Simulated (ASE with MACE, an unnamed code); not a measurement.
# Surface chemistry of dimethylaluminium chloride on HO:Si(100)-2x1

Which steps of the reaction of dimethylaluminium chloride with HO:Si(100)-2x1 release energy, and how far does that hang on the level of theory?

Calculated with the unnamed code: Kohn-Sham DFT, PBE+D3(BJ), PAW (set soft_2), plane waves; cutoff 420 eV, fermi-dirac smearing of 0.025 eV (for the slabs). Every cell is relaxed with this functional, then solved at fixed geometry with r2SCAN+D4, PBE, RPBE+D3(BJ) and HSE06+D3(BJ). Cutoffs: 420 eV for PBE+D3(BJ), PBE, RPBE+D3(BJ) and HSE06+D3(BJ); 500 eV for r2SCAN+D4.

**The cells**

The cell holds 108 atoms: 60 Si, 36 H and 12 O. Its edges and angles: a = 15.472 Å, b = 11.604 Å, c = 24.448 Å, α = 90.0°, β = 90.0°, γ = 90.0°. It derives from Si (HO:Si(100)-2x1). The starting structure: Diamond Si(100), 4 x 3 surface cells, five layers, dimers with one OH on each atom, bottom capped by H (lattice constants typed as starting values near PBE's), about 15 Å of vacuum, lower atoms held. Vacuum lies along c. 48 atoms are held.

- Dimethylaluminium chloride on HO:Si(100)-2x1: one whole molecule of dimethylaluminium chloride lowered over an O-H group, eased by MACE.
- Dimethylaluminium chloride after losing CH4 on HO:Si(100)-2x1: the H of one O-H group replaced by the Al fragment of dimethylaluminium chloride less one ligand, eased by MACE.
- Dimethylaluminium chloride fragment with one ligand changed to OH on HO:Si(100)-2x1: the bound fragment with one more ligand replaced by OH, eased by MACE.

Molecules sit alone in boxes of 12 to 16 Å, at Γ at every level, with a smearing of 0.01 eV.

The input of the single point on the relaxed bare surface:

```yaml
crystal:
  lattice:
    - [15.4715, 0.0, 0.0]
    - [0.0, 11.60362, 0.0]
    - [0.0, 0.0, 24.4476]
  atoms:
    - { symbol: Si, position: [0.0, 0.0, 0.07586] }
    - { symbol: Si, position: [0.125, 0.0, 0.13179] }
    - { symbol: Si, position: [0.12502, 0.16659, 0.18406] }
    - { symbol: Si, position: [0.00406, 0.1664, 0.24186] }
    [... 102 atom lines left out ...]
    - { symbol: O, position: [0.74177, 0.65722, 0.35486] }
    - { symbol: H, position: [0.7458, 0.7305, 0.37387] }
kpoints:
  mp_grid: { grid: [1, 1, 1] }
hamiltonian:
  xc: pbe
  dispersion: d3bj
scf:
  occupations: { method: fermi_dirac, width: 0.025 }
output:
  forces: true
  populations: true
  dos:
    method: { smearing: { sigma: 0.08 } }
    de: 0.1
    projected: { site_lists: { H: [H], O: [O], Si: [Si] } }
  eigenvalues: true
  write_density: true
  write_potential: true
  volumetric_format: npy
```

| cell | formula | k-mesh | relaxation steps | gain on relaxing (eV) | free energy, PBE+D3(BJ) (eV) | Kohn-Sham gap (eV) | time of its runs on this page |
| --- | --- | --- | --- | --- | --- | --- | --- |
| HO:Si(100)-2x1 | Si60H36O12 | 1×1×1 | 21 | 1.01 | -45538.764 | 1.07 | 61 s |
| dimethylaluminium chloride on HO:Si(100)-2x1 | AlSi60H42C2ClO12 | 1×1×1 | 20 | 1.49 | -47757.462 | 1.06 | 77 s |
| dimethylaluminium chloride after losing CH4 on HO:Si(100)-2x1 | AlSi60H38CClO12 | 1×1×1 | 44 | 1.75 | -47442.983 | 1.05 | 2.3 min |
| dimethylaluminium chloride fragment with one ligand changed to OH on HO:Si(100)-2x1 | AlSi60H36ClO13 | 1×1×1 | 34 | 2.10 | -47728.102 | 1.06 | 1.7 min |
| CH4 | H4C | 1×1×1 | 4 | 0.10 | -315.741 | 8.89 | 14 s |
| H2O | H2O | 1×1×1 | 4 | 0.15 | -599.231 | 6.23 | 11 s |
| dimethylaluminium chloride | AlH6C2Cl | 1×1×1 | 4 | 0.06 | -2217.388 | 5.18 | 15 s |

The gap is that between the highest filled and lowest empty Kohn-Sham level; a dash marks none computed or no clear gap.

**Reaction energies**

Products less reactants, from the free energies above and their like at the other levels, in eV; negative values release energy:

| change | PBE+D3(BJ) | r2SCAN+D4 | PBE | RPBE+D3(BJ) | HSE06+D3(BJ) |
| --- | --- | --- | --- | --- | --- |
| adsorption of dimethylaluminium chloride | -1.31 | -1.34 | -0.79 | -1.37 | -1.39 |
| ligand exchange: surface + dimethylaluminium chloride → bound fragment + CH4 | -2.57 | -2.75 | -2.23 | -2.69 | -2.71 |
| co-reactant step: bound fragment + H2O → OH + CH4 | -1.63 | -1.78 | -1.67 | -1.63 | -1.64 |

Worked for the first row at PBE+D3(BJ): (-47757.462) − (-45538.764) − (-2217.388) = -1.310 eV (from unrounded energies).

**What the relaxations did**

Bonds are pairs closer than 1.18 times the sum of covalent radii, pairs of two metal atoms left out; a bond counts as made or broken only if it crosses from under that bound to over 1.3 times, or back. All concern the added atoms.

| cell | bonds to the surface at the end | nearest contact (Å) | made in DFT | broken in DFT | largest move (Å) |
| --- | --- | --- | --- | --- | --- |
| dimethylaluminium chloride on HO:Si(100)-2x1 | 1 Al–O | H–H 1.95 | none | none | 2.09 |
| dimethylaluminium chloride after losing CH4 on HO:Si(100)-2x1 | 2 Al–O | Al–O 1.75 | 1 Al–O | none | 2.87 |
| dimethylaluminium chloride fragment with one ligand changed to OH on HO:Si(100)-2x1 | 2 Al–O | O–H 1.71 | 1 Al–O | none | 4.29 |

**Findings**

Row 1 releases 1.31 eV at PBE+D3(BJ). The molecule stays whole and bonds to the surface (its most stretched bond, Al–Cl, goes from 2.13 Å in the gas to 2.23 Å). A surface atom stands 1.5 Å from its place in the starting slab, so the energy holds a rearrangement of the surface too. At the same geometries the levels give -1.39 (HSE06+D3(BJ)) to -0.79 eV (PBE) and the D3 term supplies -0.52 eV of it. Row 2 releases 2.57 eV at PBE+D3(BJ). At the same geometries the levels give -2.75 (r2SCAN+D4) to -2.23 eV (PBE) and the D3 term supplies -0.34 eV of it. Row 3 releases 1.63 eV at PBE+D3(BJ). At the same geometries the levels give -1.78 (r2SCAN+D4) to -1.63 eV (RPBE+D3(BJ)) and the D3 term supplies +0.04 eV of it. Counted from the adsorbed state, the exchange releases 1.26 eV, with the by-product taken away as gas.

Limits: These are static energies with no barriers, zero-point energy or heat. Where a gas molecule is taken up, its entropy is lost, which at room temperature and above is worth several tenths of an eV to over 1 eV a molecule and isn't counted. All slabs, the starting one too, were first eased by a machine-learned potential, and one starting arrangement a cell was relaxed; others may lie lower. Only one face is changed, and the cells carry no dipole correction. Levels with D3 or D4 differ in the size of their dispersion terms as well as in the functional. The reference for dimethylaluminium chloride is the monomer, though the vapour holds dimers; counting from a dimer would weaken the binding by some tenths of an eV. In some runs the program notes that positions were snapped to a detected symmetry and the exchange-correlation potential is rough where the density is thin.

Measured cost of this study's runs, whether or not they are used above, on shared hosts:

| program | run | level | formula | atoms | k-mesh | cutoff | hardware | runs | wall time |
| --- | --- | --- | --- | --- | --- | --- | --- | --- | --- |
| unnamed code | SCF | PBE+D3(BJ) | Si5H3O | 108 | 1×1×1 | 420 eV | 1 × NVIDIA H100 80GB HBM3 with 5 threads of AMD EPYC 7R13 (Zen 3) | 1 | 3 s |
| unnamed code | relaxation of atoms | PBE+D3(BJ) | various | 3 to 118 | 1×1×1 | 420 eV | 1 × NVIDIA H100 80GB HBM3 with 5 threads of AMD EPYC 7R13 (Zen 3) | 7 | 2.2 s to 1.8 min each |
| unnamed code | SCF and DOS | PBE+D3(BJ) | various | 3 to 118 | 1×1×1 | 420 eV | 1 × NVIDIA H100 80GB HBM3 with 5 threads of AMD EPYC 7R13 (Zen 3) | 7 | 1.5 to 4.8 s each |
| unnamed code | SCF | r2SCAN+D4 | various | 3 to 118 | 1×1×1 | 500 eV | 1 × NVIDIA H100 80GB HBM3 with 5 threads of AMD EPYC 7R13 (Zen 3) | 7 | 1.7 to 7 s each |
| unnamed code | SCF | PBE | various | 3 to 118 | 1×1×1 | 420 eV | 1 × NVIDIA H100 80GB HBM3 with 5 threads of AMD EPYC 7R13 (Zen 3) | 7 | 1.2 to 2.6 s each |
| unnamed code | SCF | RPBE+D3(BJ) | various | 3 to 118 | 1×1×1 | 420 eV | 1 × NVIDIA H100 80GB HBM3 with 5 threads of AMD EPYC 7R13 (Zen 3) | 7 | 1.4 to 3.8 s each |
| unnamed code | SCF | HSE06+D3(BJ) | various | 3 to 118 | 1×1×1 | 420 eV | 1 × NVIDIA H100 80GB HBM3 with 5 threads of AMD EPYC 7R13 (Zen 3) | 7 | 2.3 to 14 s each |

[Logs are printed without paths, hosts, clocks, repeated set-up lines and the standing remarks that a program may print on its own settings, such as how far it seeks lower states.]

[Hosts, paths, dates, database ids (printed as entryN), source tags and the programs' standing remarks are cut or masked in the printed files.]
